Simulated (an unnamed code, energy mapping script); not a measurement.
# Spin model of CrI2 in a distorted CdI2 structure from collinear orders, part 2 of 2

Aim: the exchange couplings of CrI2 in a distorted CdI2 structure from the energies of a few collinear orders, and the ordering temperature that they give.

PBE with U = 3.5 eV on Cr d, ortho-atomic projectors; plane waves, U on orthogonalised atomic orbitals unless named otherwise, collinear spin, no spin–orbit coupling.

So far. Step 4 (Run 1 (parallel; cell A, 6 atoms)): The run ends ferromagnetic.

## (5) Compensated +− start in cell A (6 atoms)

This order reverses 2 of the 4 neighbours at 4.05 Å and 2 of the 2 neighbours at 4.22 Å, counted for an average magnetic atom.

Contents of input.yaml:

```yaml
crystal:
  lattice:
    - [4.050920958, -0.096700841, 0.050933383]
    - [-0.167589208, 7.209856341, 0.050933383]
    - [-1.857625668, -3.508056338, 6.58134481]
  atoms:
    - { symbol: Cr, position: [0.0, 0.0, 0.0], spin: 3.0 }
    - { symbol: Cr, position: [0.5, 0.5, 0.0], spin: -3.0 }
    - { symbol: I, position: [0.135866631, 0.461054022, 0.247295435] }
    - { symbol: I, position: [0.635866631, 0.961054022, 0.247295435] }
    - { symbol: I, position: [0.864133369, 0.538945978, 0.752704565] }
    - { symbol: I, position: [0.364133369, 0.038945978, 0.752704565] }
magnetization:
  spin_polarized: true
kpoints:
  mp_grid: { grid: [5, 3, 3] }
hamiltonian:
  xc: pbe
  hubbard:
    sites:
      - { species: Cr, l: d, u_eff: 3.5 }
      - { site: 0, l: d, u_eff: 3.5, starting_ns: [{ spin: up, occupation_matrix: cr1_major }, { spin: down, occupation_matrix: cr1_minor }] }
      - { site: 1, l: d, u_eff: 3.5, starting_ns: [{ spin: up, occupation_matrix: cr1_minor }, { spin: down, occupation_matrix: cr1_major }] }
    projectors: ortho-atomic
    occupation_matrices:
      cr1_major:
        matrix:
          - [0.994, -0.008, -0.005, -0.004, -0.006]
          - [-0.008, 0.706, -0.165, -0.11, -0.194]
          - [-0.005, -0.165, 0.896, -0.067, -0.11]
          - [-0.004, -0.11, -0.067, 0.95, -0.074]
          - [-0.006, -0.194, -0.11, -0.074, 0.864]
      cr1_minor:
        matrix:
          - [0.027, 0.005, 0.003, -0.001, -0.002]
          - [0.005, 0.096, 0.018, 0.013, 0.05]
          - [0.003, 0.018, 0.076, 0.034, 0.013]
          - [-0.001, 0.013, 0.034, 0.054, 0.006]
          - [-0.002, 0.05, 0.013, 0.006, 0.061]
scf:
  occupations: { method: fermi_dirac, width: 0.05 }
output:
  eigenvalues: true
  write_density: true
  write_potential: true
  elf: true
  volumetric_format: npy
```

The run is started by

```sh
$ dft run input.yaml --threads 4 --pin off --max-ram 8192MiB --backend cpu --events-out ev --progress --plain --runs-dir out
```

Numbers of over 12 decimals in the logs are rounded to 6 here.

Output:

```text
[...]
Crystal: 6 atoms, lattice volume = 193.557 Å³
Basis set: ecut = 420 eV, 3779 PW (Γ)
Bands: 62, of which v1, the nominal top of the filled ones, is band 48 counted from 1 (47 counted from 0)
Symmetry: 2 space group operations
[...]
k-points: 23 of 45
[...]
Starting moments: Σ|m| = 6 μB on 2 of 6 sites
Starting magnetic order: antiferromagnet; a translation exchanges its spin sublattices: spin-degenerate at every k-point
[...]
SCF iter   1: F=—  HF=-36806.268962 eV  |F-HF|=—  |Δ(HF+E_count)|=         —  Δρ=3.42e-2 (↑3.42e-2 ↓3.42e-2)  dr2=5.99e0  dr2_m=1.48e0  M=0.000 μB ∫|m|=8.594 μB  β_m=1.00  ethr=3.10e-3  ⟨swp⟩=6.1  Hψ=5449  notcnv=0  defer=55
[...]
SCF iter  13: F=-36806.409668 eV  HF=-36806.409668 eV  |F-HF|=1.63e-8  |Δ(HF+E_count)|=   2.94e-7  Δρ=1.25e-6 (↑1.25e-6 ↓1.25e-6)  dr2=8.93e-9  dr2_m=1.10e-9  M=0.000 μB ∫|m|=8.750 μB  ethr=1.04e-10  ⟨swp⟩=12.9  Hψ=6295  notcnv=0
SCF 1 converged in 13 iterations: F = -36806.409668 eV  dr2 = 8.93e-9
[...]
SCF converged after 13 iterations
Magnetization: 0.0000 μB (48.0000 up, 48.0000 down)
Absolute magnetization: 8.7515 μB (∫|ρ↑−ρ↓|, with the PAW one-centre terms)
[...]
Per-site moments (μB) at R_I (Å): [(3.746919, 1.132566), (-3.746919, 1.132566), (0.049406, 1.132566), (-0.049406, 1.132566), (0.049406, 1.132566), (-0.049406, 1.132566)]
Free energy (F): -36806.409668 eV
[...]
Internal energy: -36806.409241 eV  (E = F + TS)
E sigma→0 (E₀):  -36806.409455 eV
Entropy (-TS):   -0.000427 eV (-0.071 meV/atom)
Fermi energy:    7.556709 eV
[...]
--- Specified on-site occupations, and those of the state reported ---
  electrons in the specified blocks: 9.4480 specified, 9.4408 found
[...]
--- Band table (eV; the first three rows and the last of 46) ---
  k-point 0 ↑: bands = [... 44 lower, 6.3209, 6.4320, 6.5840, 7.1797, 8.2956, 10.4775, 10.6669, 10.7926, ... 10 higher]
  k-point 1 ↑: bands = [... 44 lower, 5.8410, 6.2713, 6.3075, 7.2677, 8.3900, 10.5445, 10.8368, 10.9446, ... 10 higher]
  k-point 2 ↑: bands = [... 44 lower, 6.0024, 6.1245, 6.3871, 6.8020, 8.2075, 10.6124, 10.7428, 11.0153, ... 10 higher]
  k-point 22 ↓: bands = [... 44 lower, 5.3852, 5.6728, 5.8033, 7.0853, 8.3531, 10.5609, 11.0098, 11.1694, ... 10 higher]
Occupation matrices written to <dir>
```

It took 8.8 s on 4 threads of Arm Neoverse V1, shared host; peak memory 0.87 GiB; 32 s of CPU time.

Spin moment in the sphere by atom:

```tsv
atom	spin moment in the sphere (μB)
Cr1	3.75
Cr2	-3.75
I3	0.05
I4	-0.05
I5	0.05
I6	-0.05
```

The run ends antiferromagnetic, 15.14 meV a magnetic atom above the parallel order of its cell.

Spin density in the ab plane at fractional z = 0.000, with atoms of Cr within 0.2 Å of it.

Ten even steps from '0' (-5.3 e/Å³) to '9' (5.2 e/Å³), each cell a mean:
```
87555555555567
65555555555556
55555555555555
55555555555555
55555555555555
55555555555555
55555555555555
55555544445555
55554444444555
55544444444455
55544422344455
55544310234455
55544311244455
55544433444455
55554444444555
55555444445555
55555555555555
55555555555555
55555555555555
55555555555555
55555555555555
55555555555555
76555555555567
98555555555568
```
Columns run along a (4.1 Å), rows up along b (7.2 Å). Atoms in or near the plane, at fractional coordinates: Cr at (0.00, 0.00), Cr at (0.50, 0.50).

ELF in the ab plane at fractional z = 0.000, with atoms of Cr within 0.2 Å of it. It is the smooth field of the valence electrons, not physical close to the nuclei.

Ten even steps from '0' (0.10) to '9' (0.94), each cell a mean:
```
98510000000279
75200011110147
21000122221012
00000123221000
00000122210000
11000011100001
21000000000012
32100000000122
22100001100122
11000245520112
00002588751000
00003799961000
00003699851000
11101466420001
22210132100012
32210000000012
22100000000012
11000011100001
00000122100000
00001223210000
11001222210000
55201121100024
98410000000258
99620000000379
```
Columns run along a (4.1 Å), rows up along b (7.2 Å). Atoms in or near the plane, at fractional coordinates: Cr at (0.00, 0.00), Cr at (0.50, 0.50).

## (6) Order 3: parallel, cell B of 6 atoms

The parallel order again, as the reference for this cell.

This run holds the same structure in another cell (a 4.052 → 4.218 Å, b 7.212 → 6.920 Å, α 116.4 → 115.1°, β 102.7 → 105.9°, γ 92.7 → 90.0°).

Contents of input.yaml:

```yaml
crystal:
  lattice:
    - [2.109255083, -3.653278591, 0.0]
    - [5.992586833, 3.459876909, 0.101866766]
    - [-3.966880751, 0.145222253, 6.58134481]
  atoms:
    - { symbol: Cr, position: [0.0, 0.0, 0.0], spin: 3.0 }
    - { symbol: Cr, position: [0.5, 0.5, 0.0], spin: 3.0 }
    - { symbol: I, position: [0.623647718, 0.298460326, 0.247295435] }
    - { symbol: I, position: [0.123647718, 0.798460326, 0.247295435] }
    - { symbol: I, position: [0.376352282, 0.701539674, 0.752704565] }
    - { symbol: I, position: [0.876352283, 0.201539674, 0.752704565] }
magnetization:
  spin_polarized: true
kpoints:
  mp_grid: { grid: [4, 3, 4] }
hamiltonian:
  xc: pbe
  hubbard:
    sites:
      - { species: Cr, l: d, u_eff: 3.5 }
      - { site: 0, l: d, u_eff: 3.5, starting_ns: [{ spin: up, occupation_matrix: cr1_major }, { spin: down, occupation_matrix: cr1_minor }] }
      - { site: 1, l: d, u_eff: 3.5, starting_ns: [{ spin: up, occupation_matrix: cr1_major }, { spin: down, occupation_matrix: cr1_minor }] }
    projectors: ortho-atomic
    occupation_matrices:
      cr1_major:
        matrix:
          - [0.994, -0.008, -0.005, -0.004, -0.006]
          - [-0.008, 0.706, -0.165, -0.11, -0.194]
          - [-0.005, -0.165, 0.896, -0.067, -0.11]
          - [-0.004, -0.11, -0.067, 0.95, -0.074]
          - [-0.006, -0.194, -0.11, -0.074, 0.864]
      cr1_minor:
        matrix:
          - [0.027, 0.005, 0.003, -0.001, -0.002]
          - [0.005, 0.096, 0.018, 0.013, 0.05]
          - [0.003, 0.018, 0.076, 0.034, 0.013]
          - [-0.001, 0.013, 0.034, 0.054, 0.006]
          - [-0.002, 0.05, 0.013, 0.006, 0.061]
scf:
  occupations: { method: fermi_dirac, width: 0.05 }
output:
  eigenvalues: true
```

Output:

```text
[...]
k-point 0 ↑: bands = [... 44 lower, 5.1409, 5.2122, 5.2333, 6.3416, 6.4452, 6.6038, 7.0637, 7.3930, ... 10 higher]
  k-point 1 ↑: bands = [... 44 lower, 4.9131, 5.1853, 5.3943, 5.8791, 6.3279, 6.3572, 7.2460, 7.4932, ... 10 higher]
  k-point 2 ↑: bands = [... 44 lower, 4.7933, 4.9087, 5.3807, 5.4049, 6.2483, 6.2813, 7.4230, 7.5817, ... 10 higher]
  k-point 25 ↓: bands = [... 44 lower, 10.5168, 10.5286, 10.8269, 10.8350, 11.3791, 11.5749, 11.7121, 11.8643, ... 10 higher]
Occupation matrices written to <dir>
[key lines of the parts left out:]
SCF converged after 15 iterations
Magnetization: 8.0000 μB (52.0000 up, 44.0000 down)
Free energy (F): -36806.425948 eV
Fermi energy:    7.647395 eV
```

Elapsed: 17 s, on 4 threads; peak memory 0.93 GiB; 63 s of CPU time.

The run ends ferromagnetic. For each magnetic atom its energy differs from the parallel run of the first cell by 7.53 meV, an error that one common reference would have brought in.

## (7) Order 4: compensated +−, cell B of 6 atoms

This order reverses 4 of the 4 neighbours at 4.05 Å and 0 of the 2 neighbours at 4.22 Å, counted for an average magnetic atom.

input.yaml, as its differences from that of step 6:

```diff
@@ -7,3 +7,3 @@
     - { symbol: Cr, position: [0.0, 0.0, 0.0], spin: 3.0 }
-    - { symbol: Cr, position: [0.5, 0.5, 0.0], spin: 3.0 }
+    - { symbol: Cr, position: [0.5, 0.5, 0.0], spin: -3.0 }
     - { symbol: I, position: [0.623647718, 0.298460326, 0.247295435] }
@@ -22,3 +22,3 @@
       - { site: 0, l: d, u_eff: 3.5, starting_ns: [{ spin: up, occupation_matrix: cr1_major }, { spin: down, occupation_matrix: cr1_minor }] }
-      - { site: 1, l: d, u_eff: 3.5, starting_ns: [{ spin: up, occupation_matrix: cr1_major }, { spin: down, occupation_matrix: cr1_minor }] }
+      - { site: 1, l: d, u_eff: 3.5, starting_ns: [{ spin: up, occupation_matrix: cr1_minor }, { spin: down, occupation_matrix: cr1_major }] }
     projectors: ortho-atomic
```

Output:

```text
[...]
Crystal: 6 atoms, lattice volume = 193.557 Å³
Basis set: ecut = 420 eV, 3783 PW (Γ)
Bands: 62, of which v1, the nominal top of the filled ones, is band 48 counted from 1 (47 counted from 0)
Symmetry: 2 space group operations
k-points: 26 of 48
[...]
Starting moments: Σ|m| = 6 μB on 2 of 6 sites
[...]
k-point 1 ↑: bands = [... 44 lower, 5.9500, 6.3138, 6.3478, 7.1523, 8.4258, 10.4022, 10.7476, 11.2377, ... 10 higher]
  k-point 2 ↑: bands = [... 44 lower, 6.0499, 6.2287, 6.2656, 7.2671, 8.4191, 10.4364, 10.7098, 11.2115, ... 10 higher]
  k-point 25 ↓: bands = [... 44 lower, 5.3873, 5.5585, 5.8429, 6.9562, 8.2366, 10.5827, 10.7761, 11.0834, ... 10 higher]
Occupation matrices written to <dir>
[key lines of the parts left out:]
SCF converged after 13 iterations
Magnetization: 0.0000 μB (48.0000 up, 48.0000 down)
Free energy (F): -36806.435203 eV
Fermi energy:    7.603984 eV
```

Run time: 9.6 s. Hardware: 4 threads; peak memory 0.9 GiB; 36 s of CPU time.

The run ends antiferromagnetic, 5.20 meV a magnetic atom below the parallel order of its cell.

## (8) From energies to couplings

Each energy difference is a sum of couplings weighted by the pairs that the order reverses. A few near shells are fitted to the differences by least squares. Energies are those extrapolated to zero occupation width, not the free energies F.

The orders that converged (zero: parallel moments in the same cell):

```tsv
order	atoms	energy (meV a magnetic atom)	moments (μB)	moments kept as typed	opposed neighbours at 4.05, 4.22 Å
parallel in cell A	6	0.00	3.77	yes	0, 0
compensated +− in cell A	6	15.14	3.75	yes	2, 2
parallel in cell B	6	0.00	3.77	yes	0, 0
compensated +− in cell B	6	-5.20	3.75	yes	4, 0
```

The Heisenberg fit (each pair counts twice, positive J is ferromagnetic):

```tsv
pair	distance (Å)	neighbours	J (meV)
Cr–Cr	4.05	4	-0.650
Cr–Cr	4.22	2	4.43
```

These orders cannot tell some unfitted shells from fitted ones: the value at 4.05 Å holds J(4.05) + 0.5 J(6.63) + J(7.21) and the value at 4.22 Å holds J(4.22) + 0.5 J(6.63) + J(6.92); other unfitted shells add to the values wholly or in part. No temperature is drawn.

Limits of this fit: the parallel runs differ by 7.5 meV between cells, so mesh or basis is not converged.

## (9) Summary of results

- lowest order tried: compensated +− in cell B
- largest fitted value (a combination of shells), Cr–Cr at 4.22 Å: 4.43 meV

What this shows: Of the orders tried, CrI2 in a distorted CdI2 structure prefers the order “compensated +− in cell B” under PBE+U (3.5 eV), with 4 of 4 neighbours at 4.05 Å and 0 of 2 neighbours at 4.22 Å opposed. How the layers stack magnetically is not fixed by these couplings. Orders that were not tried, spirals among them, may lie lower. The largest fitted value is 4.4 meV, at 4.22 Å. It is a combination of shells that these orders cannot split, so neither its size nor its sign can be laid on that pair alone. The orders also reverse pairs at 6.63, 6.92 and 7.21 Å, which are not fitted, so the fitted values hold their part too. No fitted order reverses the pairs at 8.10 Å, so their coupling is unknown and is set to zero in the model. 2 energy differences fix 2 couplings with none to spare, so the fit tests nothing. In the fitted orders moments change by up to 0.70 % against the parallel run of the same cell, so their size stays put. With a near shell that the orders cannot separate, no temperature is given. The fit is in doubt: the parallel runs differ by 7.5 meV between cells, so mesh or basis is not converged. The couplings are then rough, the small ones most of all. The program narrowed the symmetry for the carried occupation matrices. Where that marks an ordered orbital filling, bonds of one length need not share one coupling; each fitted J is a mean over the bonds that the orders reverse. The cell was built from a prototype and relaxed; a distortion that needs a larger cell, or another structure that the compound may prefer, is not captured.

[Logs and program files are shortened in this print: banners, set-up blocks, solver, clock and traceback lines can be left out without a mark of their own.]

[Logs are printed without paths, hosts, clocks, repeated set-up lines and the standing remarks that a program may print on its own settings, such as how far it seeks lower states.]

[Hosts, paths, dates, database ids (printed as entryN), source tags and the programs' standing remarks are cut or masked in the printed files.]

[Where a cell is said to come from a database of computed structures, the database is the Materials Project.]
